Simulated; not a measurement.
# Simulated STM of V monolayer on Ir(111), started ferromagnetic

What would an STM show on V monolayer on Ir(111), started ferromagnetic at several biases?

Calculated with an electronic-structure code; plane-wave DFT, PBE, built-in PAW, in the first sound run; inputs show where later runs differ.

## Step 1: The starting structure

The cell holds 10 atoms: 8 Ir and 2 V. Cell: a = 5.431 Å, b = 2.715 Å, c = 25.868 Å, α = 90.0°, β = 90.0°, γ = 60.0°. Vacuum lies along c.

## Step 2: Relaxation

The structure is relaxed first, because levels and dipoles at a surface follow the positions of the outer atoms.

File input.yaml:

```yaml
crystal:
  lattice:
    - [5.4305800795, 0.0, 0.0]
    - [1.3576450199, 2.3515101531, 0.0]
    - [0.0, 0.0, 25.8681001348]
  atoms:
    - { symbol: Ir, position: [0.33333333, 0.66666667, 0.3285900378] }
    - { symbol: Ir, position: [0.83333333, 0.66666667, 0.3285900378] }
    - { symbol: Ir, position: [0.0, 0.0, 0.4142950189] }
    - { symbol: Ir, position: [0.5, 0.0, 0.4142950189] }
    - { symbol: Ir, position: [0.16666667, 0.33333333, 0.5] }
    - { symbol: Ir, position: [0.66666667, 0.33333333, 0.5] }
    - { symbol: Ir, position: [0.33333333, 0.66666667, 0.5857049811] }
    - { symbol: Ir, position: [0.83333333, 0.66666667, 0.5857049811] }
    - { symbol: V, position: [0.0, 0.0, 0.6714099622], spin: 3.0 }
    - { symbol: V, position: [0.5, 0.0, 0.6714099622], spin: 3.0 }
magnetization:
  spin_polarized: true
kpoints:
  mp_grid: { grid: [6, 12, 1] }
hamiltonian:
  xc: pbe
scf:
  occupations: { method: fermi_dirac, width: 0.1 }
  convergence: { dr2_threshold: 1.0e-08 }
efield:
  axis: 3
  dipole_correction: true
  ramp_position: 0.97
  ramp_width: 0.06
relax:
  f_tol: 0.015
  max_steps: 90
  constraints: [{ sites: [0, 1, 2, 3] }]
output:
  write_potential: true
  write_density: true
  volumetric_format: npy
```

On the command line:

```bash
$ dft run input.yaml --threads 4 --pin off --max-ram 6144MiB --backend cpu --events-out ev --progress --plain --runs-dir out
```

Numbers of over 12 decimals in the logs are rounded to 6 here.

Log:

```text
Engine: dft, aarch64-unknown-linux-gnu
Pseudopotentials: kind: paw
Pseudopotential: Ir, paw, valence charge 17, recommended cutoff 420 eV (normal), Ir.paw
Pseudopotential: V, paw, valence charge 13, recommended cutoff 420 eV (normal), V.paw
Functional definition: PBE
  parameter kappa = 0.804
  parameter beta = 0.066725
  exchange = pbe_x(kappa = kappa, mu = beta*pi^2/3)
  correlation = pbe_c(beta = beta)
Crystal: 10 atoms, lattice volume = 330.337 Å³
Basis set: ecut = 420 eV, 6445 PW (Γ), exchange–correlation on 80×40×360 points (8 copies of the dense FFT grid, shifted against one another)
Bands: 101, of which v1, the nominal top of the filled ones, is band 81 counted from 1 (80 counted from 0)
Symmetry: 4 space group operations
k-points: 25 of 72 (time reversal used)
Non-local potential: Ir, projectors of the file, l = 0: 3, l = 1: 2, l = 2: 2, l = 3: 1
Non-local potential: V, projectors of the file, l = 0: 3, l = 1: 2, l = 2: 3, l = 3: 1
PAW form: soft (Blöchl's): semilocal exchange-correlation on the pseudo side does not see the compensation charge
PAW one-centre angular grid: Ir, 590 points (default); XC on 64 Gauss nodes
PAW one-centre angular grid: V, 590 points (default); XC on 64 Gauss nodes
Initial density: superposition of atomic densities (neutral atoms: chi_scale 0, normalization atom)
Starting moments: Σ|m| = 6 μB on 2 of 10 sites
Initial wavefunctions: pseudopotential atomic-orbital guess
Functional: x = pbe(κ = 0.804, μ = 0.219515), c = pbe(β = 0.066725)
SCF iter   1: F=—  HF=-101303.772304 eV  |F-HF|=—  |Δ(HF+E_count)|=         —  Δρ=2.64e-2 (↑2.64e-2 ↓2.55e-2)  dr2=2.73e1  dr2_m=1.05e0  M=4.528 μB ∫|m|=5.014 μB  β_m=1.00  ethr=3.10e-3  p=0.000 e·Å  D=2.51e-8 V/Å  ΔV_dip=-0.00 eV  dr2_dipole=8.03e0  V_vac-E_F(+/−)=6.75/6.75 eV  ⟨swp⟩=7.9  Hψ=21708  notcnv=0  defer=18
Mixer restart at iter 1: flushing history
efield: sawtooth ramp at fractional position 0.9700 (set: `efield.ramp_position`, or a place that a band, a saddle search or an elastic batch's reference lends), width 0.0600; the density the first Hamiltonian is built on has a dipole p = 0.000 e·Å; the dipole correction subtracts the counter field D = 2.51e-8 V/Å, which shifts the + side's vacuum level by -0.00 eV against the − side's; the planar-averaged density in the ramp window peaks in size at 7.4e-7 e/Å³
preconditioner: auto → LDOS  [metal: Δε(μ)=0.037 eV  Ē_g=6.210 eV  σ=0.100 eV  W_gap=0.09  n_scr=62 (ndim 8)  ℏωp=18.5 eV  f_vac=0.510  D(μ)=10.48/eV (n_scr^D=62)]
spin=Collinear: LDOS preconditioning applied to the charge; magnetization (m = ρ↑ − ρ↓) channel mixes plain (no charge-response kernel on spin).
SCF iter   2: F=—  HF=-101302.923787 eV  |F-HF|=—  |Δ(HF+E_count)|=   8.49e-1  Δρ=1.12e-2 (↑1.12e-2 ↓1.09e-2)  dr2=9.64e0  dr2_m=2.70e-2  M=4.349 μB ∫|m|=4.927 μB  β_m=0.39  ethr=3.10e-3  p=0.022 e·Å  D=1.18e-2 V/Å  ΔV_dip=-0.31 eV  dr2_dipole=2.60e0  V_vac-E_F(+/−)=5.97/6.27 eV  ⟨swp⟩=2.0  Hψ=8151  notcnv=0  defer=102
density mixer auto → msr1: a metal under ldos (density of states about μ 2.17 of a free-electron gas's, 62 screened modes)
SCF iter   3: F=—  HF=-101303.033014 eV  |F-HF|=—  |Δ(HF+E_count)|=   1.09e-1  Δρ=6.84e-3 (↑5.12e-3 ↓6.84e-3)  dr2=5.64e-1  dr2_m=6.06e-2  M=3.922 μB ∫|m|=4.607 μB  β_m=0.58  ethr=3.10e-3  p=0.057 e·Å  D=3.11e-2 V/Å  ΔV_dip=-0.80 eV  dr2_dipole=2.22e-2  V_vac-E_F(+/−)=4.99/5.80 eV  ⟨swp⟩=2.1  Hψ=6609  notcnv=0  defer=102
SCF iter   4: F=—  HF=-101303.561065 eV  |F-HF|=—  |Δ(HF+E_count)|=   5.28e-1  Δρ=2.91e-3 (↑2.91e-3 ↓2.61e-3)  dr2=5.12e-2  dr2_m=1.60e-2  M=3.451 μB ∫|m|=4.119 μB  β_m=0.68  ethr=3.48e-4  p=0.076 e·Å  D=4.15e-2 V/Å  ΔV_dip=-1.07 eV  dr2_dipole=2.47e-3  V_vac-E_F(+/−)=4.48/5.56 eV  ⟨swp⟩=2.3  Hψ=9284  notcnv=0  defer=92
SCF iter   5: F=—  HF=-101304.256472 eV  |F-HF|=—  |Δ(HF+E_count)|=         —  Δρ=2.09e-2 (↑2.09e-2 ↓1.96e-2)  dr2=5.58e-1  dr2_m=1.23e0  M=1.575 μB ∫|m|=1.985 μB  β_m=1.00  ethr=3.16e-5  p=0.078 e·Å  D=4.29e-2 V/Å  ΔV_dip=-1.11 eV  dr2_dipole=3.04e-1  V_vac-E_F(+/−)=4.44/5.55 eV  ⟨swp⟩=2.9  Hψ=10201  notcnv=0  defer=86  κ⁻¹=1.6e-3(r=3)
SCF iter   6: F=—  HF=-101303.920826 eV  |F-HF|=—  |Δ(HF+E_count)|=   3.36e-1  Δρ=6.02e-3 (↑3.68e-3 ↓6.02e-3)  dr2=1.22e-1  dr2_m=5.13e-2  M=1.625 μB ∫|m|=1.965 μB  β_m=0.68  ethr=3.09e-5  p=0.059 e·Å  D=3.24e-2 V/Å  ΔV_dip=-0.84 eV  dr2_dipole=1.56e-2  V_vac-E_F(+/−)=4.70/5.54 eV  ⟨swp⟩=3.0  Hψ=10765  notcnv=0  defer=82
SCF iter   7: F=—  HF=-101303.948275 eV  |F-HF|=—  |Δ(HF+E_count)|=   2.74e-2  Δρ=4.63e-3 (↑4.63e-3 ↓4.11e-3)  dr2=1.52e-1  dr2_m=5.31e-2  M=1.298 μB ∫|m|=1.566 μB  β_m=0.66  ethr=3.09e-5  p=0.062 e·Å  D=3.40e-2 V/Å  ΔV_dip=-0.88 eV  dr2_dipole=6.07e-2  V_vac-E_F(+/−)=4.65/5.53 eV  ⟨swp⟩=2.8  Hψ=11881  notcnv=0  defer=65
SCF iter   8: F=—  HF=-101303.936678 eV  |F-HF|=—  |Δ(HF+E_count)|=   1.16e-2  Δρ=2.49e-3 (↑1.53e-3 ↓2.49e-3)  dr2=6.09e-2  dr2_m=8.97e-3  M=1.171 μB ∫|m|=1.402 μB  β_m=0.74  ethr=3.09e-5  p=0.065 e·Å  D=3.55e-2 V/Å  ΔV_dip=-0.92 eV  dr2_dipole=2.47e-2  V_vac-E_F(+/−)=4.58/5.50 eV  ⟨swp⟩=2.4  Hψ=9440  notcnv=0  defer=57
SCF iter   9: F=—  HF=-101303.941700 eV  |F-HF|=—  |Δ(HF+E_count)|=   5.02e-3  Δρ=1.24e-3 (↑1.20e-3 ↓1.24e-3)  dr2=4.19e-2  dr2_m=3.94e-3  M=0.995 μB ∫|m|=1.187 μB  β_m=0.78  ethr=3.09e-5  p=0.061 e·Å  D=3.35e-2 V/Å  ΔV_dip=-0.87 eV  dr2_dipole=2.03e-2  V_vac-E_F(+/−)=4.60/5.46 eV  ⟨swp⟩=2.0  Hψ=7280  notcnv=0  defer=57
SCF iter  10: F=—  HF=-101303.945929 eV  |F-HF|=—  |Δ(HF+E_count)|=   4.23e-3  Δρ=8.89e-4 (↑8.89e-4 ↓7.49e-4)  dr2=1.15e-2  dr2_m=1.33e-3  M=0.844 μB ∫|m|=1.008 μB  β_m=0.61  ethr=2.59e-5  p=0.057 e·Å  D=3.11e-2 V/Å  ΔV_dip=-0.80 eV  dr2_dipole=1.56e-3  V_vac-E_F(+/−)=4.69/5.49 eV  ⟨swp⟩=2.0  Hψ=7335  notcnv=0  defer=57
SCF iter  11: F=—  HF=-101303.944351 eV  |F-HF|=—  |Δ(HF+E_count)|=   1.58e-3  Δρ=4.92e-4 (↑4.92e-4 ↓3.13e-4)  dr2=9.29e-4  dr2_m=4.26e-4  M=0.766 μB ∫|m|=0.916 μB  β_m=0.80  ethr=7.07e-6  p=0.054 e·Å  D=2.93e-2 V/Å  ΔV_dip=-0.76 eV  dr2_dipole=1.19e-6  V_vac-E_F(+/−)=4.72/5.48 eV  ⟨swp⟩=2.8  Hψ=8870  notcnv=0  defer=57
SCF iter  12: F=—  HF=-101303.944949 eV  |F-HF|=—  |Δ(HF+E_count)|=   5.98e-4  Δρ=3.02e-4 (↑3.02e-4 ↓2.69e-4)  dr2=4.76e-4  dr2_m=2.27e-4  M=0.695 μB ∫|m|=0.836 μB  β_m=0.86  ethr=5.73e-7  p=0.051 e·Å  D=2.79e-2 V/Å  ΔV_dip=-0.72 eV  dr2_dipole=9.60e-5  V_vac-E_F(+/−)=4.76/5.48 eV  ⟨swp⟩=2.4  Hψ=8068  notcnv=0  defer=57
[...]
SCF iter   9: F=—  HF=-101304.115350 eV  |F-HF|=—  |Δ(HF+E_count)|=   9.82e-9  Δρ=4.41e-6 (↑3.88e-6 ↓4.41e-6)  dr2=1.79e-7  dr2_m=3.78e-8  M=0.896 μB ∫|m|=1.089 μB  β_m=0.76  ethr=7.97e-10  p=0.053 e·Å  D=2.90e-2 V/Å  ΔV_dip=-0.75 eV  dr2_dipole=5.92e-8  V_vac-E_F(+/−)=4.72/5.47 eV  ⟨swp⟩=2.0  Hψ=7199  notcnv=0  defer=58
SCF iter  10: F=—  HF=-101304.115350 eV  |F-HF|=—  |Δ(HF+E_count)|=   5.40e-8  Δρ=2.16e-6 (↑1.92e-6 ↓2.16e-6)  dr2=9.33e-8  dr2_m=6.67e-9  M=0.897 μB ∫|m|=1.090 μB  β_m=0.66  ethr=1.10e-10  p=0.053 e·Å  D=2.90e-2 V/Å  ΔV_dip=-0.75 eV  dr2_dipole=1.83e-9  V_vac-E_F(+/−)=4.72/5.47 eV  ⟨swp⟩=3.0  Hψ=9540  notcnv=0  defer=58
SCF iter  11: F=—  HF=-101304.115350 eV  |F-HF|=—  |Δ(HF+E_count)|=   1.64e-9  Δρ=1.28e-6 (↑1.28e-6 ↓1.25e-6)  dr2=1.25e-8  dr2_m=4.05e-9  M=0.897 μB ∫|m|=1.090 μB  β_m=0.82  ethr=5.76e-11  p=0.053 e·Å  D=2.90e-2 V/Å  ΔV_dip=-0.75 eV  dr2_dipole=2.81e-9  V_vac-E_F(+/−)=4.72/5.47 eV  ⟨swp⟩=2.0  Hψ=7173  notcnv=0  defer=58
SCF iter  12: F=—  HF=-101304.115350 eV  |F-HF|=—  |Δ(HF+E_count)|=   1.11e-8  Δρ=1.12e-6 (↑9.39e-7 ↓1.12e-6)  dr2=6.04e-9  dr2_m=2.67e-9  M=0.897 μB ∫|m|=1.090 μB  β_m=0.91  ethr=7.69e-12  p=0.053 e·Å  D=2.90e-2 V/Å  ΔV_dip=-0.75 eV  dr2_dipole=2.74e-10  V_vac-E_F(+/−)=4.72/5.47 eV  ⟨swp⟩=2.5  Hψ=8376  notcnv=0  defer=58
SCF iter  13: F=—  HF=-101304.115350 eV  |F-HF|=—  |Δ(HF+E_count)|=   5.44e-9  Δρ=4.09e-7 (↑3.49e-7 ↓4.09e-7)  dr2=4.47e-9  dr2_m=1.27e-11  M=0.898 μB ∫|m|=1.091 μB  β_m=0.83  ethr=3.73e-12  p=0.053 e·Å  D=2.90e-2 V/Å  ΔV_dip=-0.75 eV  dr2_dipole=3.77e-10  V_vac-E_F(+/−)=4.72/5.47 eV  ⟨swp⟩=3.1  Hψ=10349  notcnv=0  defer=58
SCF iter  14: F=—  HF=-101304.115350 eV  |F-HF|=—  |Δ(HF+E_count)|=   2.43e-9  Δρ=6.00e-7 (↑3.83e-7 ↓6.00e-7)  dr2=5.06e-8  dr2_m=5.14e-11  M=0.898 μB ∫|m|=1.091 μB  β_m=0.82  ethr=2.76e-12  p=0.053 e·Å  D=2.90e-2 V/Å  ΔV_dip=-0.75 eV  dr2_dipole=2.45e-8  V_vac-E_F(+/−)=4.72/5.47 eV  ⟨swp⟩=2.6  Hψ=7767  notcnv=0  defer=58
SCF iter  15: F=-101304.115350 eV  HF=-101304.115350 eV  |F-HF|=1.24e-9  |Δ(HF+E_count)|=  1.16e-10  Δρ=1.18e-7 (↑1.06e-7 ↓1.18e-7)  dr2=1.04e-9  dr2_m=1.39e-12  M=0.898 μB ∫|m|=1.091 μB  ethr=2.76e-12  p=0.053 e·Å  D=2.90e-2 V/Å  ΔV_dip=-0.75 eV  dr2_dipole=2.39e-10  V_vac-E_F(+/−)=4.72/5.47 eV  ⟨swp⟩=6.9  Hψ=27171  notcnv=0
SCF 4 converged in 15 iterations: F = -101304.115350 eV  dr2 = 1.04e-9
relax step   4: F+E_penalty+E_count = -101304.11534991 eV  Δ(F+E_penalty+E_count) = -2.809e-3 eV  max|allowed force component| = 9.921e-3 eV/Å  Δτ_max = 0.0250 Å  (15 SCF iters, accepted)
NSCF: frozen V_eff on 25 k-points
the band table was solved once a step of the walk had ended and its energy, with any forces and stress, was formed, with the checks that follow a solve (23901 applications of the Hamiltonian). They found nothing against the state; the energy, forces and stress were not computed again (output.eigenvalues in the input reference)
WARN: The output density's exchange-correlation potential varies sharply where the density is thin. Do not read a vacuum level from v_tot or v_xc, or from such a field of the output density. On a cell that repeats whose density bears no net charge and no dipole along the vacuum's axis use v_es (v_loc + v_h of the components); under efield.dipole_correction with no amplitude use v_es + v_field, which holds any externa [...]
an SCF from antiferromagnetic starting moments (0.00, 0.00, 0.00, 0.00, 0.00, 0.00, 0.00, 0.00, -3.00, 3.00 Bohr magnetons, atom by atom) was not made, so that it is not known whether that order lies lower: the deck asks for what bars it, or types moments that do (magnetization.spin_polarized, in the input reference, names some of the keys), or the run goes by scf.lower_state_search: light, the default, which as a rule tries one only behind a close that has lost an order of both signs, or on which an open d or half-filled 4f shell of a PAW file has lost a moment that was set nearer to Hund's than to what is left; [rest of the remark cut]
SCF converged after 15 iterations
Magnetization: 0.8977 μB (81.4489 up, 80.5511 down)
Absolute magnetization: 1.0909 μB (∫|ρ↑−ρ↓|, with the PAW one-centre terms)
Spin contamination: 0.1184 ħ² per cell (⟨S²⟩ above its minimum at these occupations)
Per-site moments (μB) at R_I (Å): [(-0.00790146, 1.120057), (-0.00790146, 1.120057), (-0.00495253, 1.117511), (-0.00495253, 1.117511), (-0.00661405, 1.117511), (-0.00661405, 1.117511), (-0.023533, 1.079880), (-0.023533, 1.079880), (0.329626, 1.079880), (0.329626, 1.079880)]
Free energy (F): -101304.115350 eV
Harris-Foulkes:  -101304.115350 eV  (|F-HF|=1.24e-9)
Internal energy: -101303.701690 eV  (E = F + TS)
E sigma→0 (E₀):  -101303.908520 eV
Entropy (-TS):   -0.413660 eV (-41.366 meV/atom)
Fermi energy:    7.309055 eV
Dipole field:    D = 0.029021 V/Å  (p = 0.052980 e·Å, saw-weighted, corrected)
Work function:   Φ+ = 4.7173 eV   Φ− = 5.4680 eV
Levels:          The Fermi level and band energies are counted from a zero that moves with the ramp; work functions are not
--- Per-component energies (eV) ---
  E_band       = -3671.634269
  E_kinetic    = 5644.821614
  E_local      = -285920.429973  (includes V_loc(G=0)·N_el)
  E_nonlocal   = 493.025445
  E_hartree    = 140541.837341
  E_xc         = -2398.367700
  E_vxc        = -2722.902779  (∫ρ·V_xc dr)
  E_paw        = -76012.817364  (= ΣΔE_a)
  E_vpaw       = -2250.748073  (= ΣTr[D̂ρ^β])
  E_aug_tail   = 0.000964  (compensation charges beyond the density's cutoff)
  E_efield     = 0.000769  (sawtooth field / dipole correction)
  E_vefield    = 0.928317  (∫n·V_field dr)
  E_ewald      = 116348.227215
  E_smearing   = -0.413660  (= −TS)
  E_closure    = -0.000000  (closes the sum)
  Σ components = -101304.115350   (vs F -101304.115350, Δ=0.00e0)
--- Forces (eV/Å), atoms counted from 1 ---
  atom   1  Ir     0.00000004    -0.00000002     0.21525322
  atom   2  Ir     0.00000004    -0.00000002     0.21525322
  atom   3  Ir    -0.00000005     0.00000003    -0.22170144
  atom   4  Ir    -0.00000005     0.00000003    -0.22170144
  atom   5  Ir     0.00000001    -0.00000000     0.00857751
  atom   6  Ir     0.00000001    -0.00000000     0.00857751
  atom   7  Ir     0.00000000    -0.00000000     0.00778531
  atom   8  Ir     0.00000000    -0.00000000     0.00778531
  atom   9  V     -0.00000001     0.00000000    -0.00992135
  atom  10  V     -0.00000001     0.00000000    -0.00992135
  max |Σ_I F_I| component: 1.35e-5 eV/Å
--- Band table (eV; the first three rows and the last of 50) ---
  k-point 0 ↑: bands = [... 77 lower, 6.8552, 6.9767, 6.9767, 7.2551, 7.3810, 7.7411, 7.8411, 7.8411, ... 16 higher]
  k-point 1 ↑: bands = [... 77 lower, 6.7105, 6.8089, 6.9352, 7.0052, 7.4292, 7.4471, 7.5748, 7.8105, ... 16 higher]
  k-point 2 ↑: bands = [... 77 lower, 6.3729, 6.6454, 6.7300, 6.9130, 7.0275, 7.0364, 7.2554, 7.6054, ... 16 higher]
  k-point 24 ↓: bands = [... 77 lower, 7.0803, 7.1140, 7.1140, 7.6771, 7.6771, 8.2885, 8.2885, 8.6002, ... 16 higher]
--- Relaxed structure (4 steps of the walk, 4 accepted, 0 SCFs on fresh bases) ---
  F+E_penalty+E_count = -101304.11534991 eV   max|allowed force component| = 9.921e-3 eV/Å
  atoms:
    - { symbol: Ir, position: [0.333333, 0.666667, 0.3285900378] }
    - { symbol: Ir, position: [0.833333, 0.666667, 0.3285900378] }
    - { symbol: Ir, position: [0.0, 0.0, 0.4142950189] }
    - { symbol: Ir, position: [0.500000, 0, 0.4142950189] }
    - { symbol: Ir, position: [0.166667, 0.333333, 0.499708] }
    - { symbol: Ir, position: [0.666667, 0.333333, 0.499708] }
    - { symbol: Ir, position: [0.333333, 0.666667, 0.590167] }
    - { symbol: Ir, position: [0.833333, 0.666667, 0.590167] }
    - { symbol: V, position: [-1.9576520650585538e-9, 1.957652065058554e-9, 0.671217] }
    - { symbol: V, position: [0.500000, 1.957652065058554e-9, 0.671217] }
```

Wall time 4.4 min (4 threads of Arm Neoverse V2, shared host); peak memory 1.8 GiB; 18 min of CPU time.

Step by step:

| step | energy less that of the first step (eV) | largest force component (eV/Å) |
| --- | --- | --- |
| 1 | 0.0000 | 1.4076 |
| 2 | -0.1402 | 0.4478 |
| 3 | -0.1667 | 0.1046 |
| 4 | -0.1696 | 0.0099 |

The run keeps the 4 symmetry operations that it works with, so distortions that break them were not tested.

The atoms that moved most (Å):

| atom | dx | dy | dz | length |
| --- | --- | --- | --- | --- |
| Ir7 | 0.000 | 0.000 | 0.115 | 0.115 |
| Ir8 | 0.000 | 0.000 | 0.115 | 0.115 |
| Ir5 | 0.000 | 0.000 | -0.008 | 0.008 |
| Ir6 | 0.000 | 0.000 | -0.008 | 0.008 |

Numbers from this step:

```yaml
energy_at_zero_smearing: -101303.9085 eV
total_moment: 0.8977 μB
work_function_upper_face: 4.717 eV
work_function_lower_face: 5.468 eV
dipole_along_the_normal: 0.05298 e·Å
step_between_the_vacuum_levels: -0.7507 eV
```

Site moment by atom:

| atom | site moment (μB) |
| --- | --- |
| Ir1 | -0.008 |
| Ir2 | -0.008 |
| Ir3 | -0.005 |
| Ir4 | -0.005 |
| Ir5 | -0.007 |
| Ir6 | -0.007 |
| Ir7 | -0.024 |
| Ir8 | -0.024 |
| V9 | 0.330 |
| V10 | 0.330 |

The relaxation took 4 steps and lowered the energy by 0.17 eV; the largest force on the free atoms ends at 0.0099 eV/Å.

The work function of the upper face is 4.72 eV.

(Part 1 of 3 ends here.)

[Logs are printed without paths, hosts, clocks, repeated set-up lines and the standing remarks that a program may print on its own settings, such as how far it seeks lower states.]

[Hosts, paths, dates, database ids (printed as entryN), source tags and the programs' standing remarks are cut or masked in the printed files.]
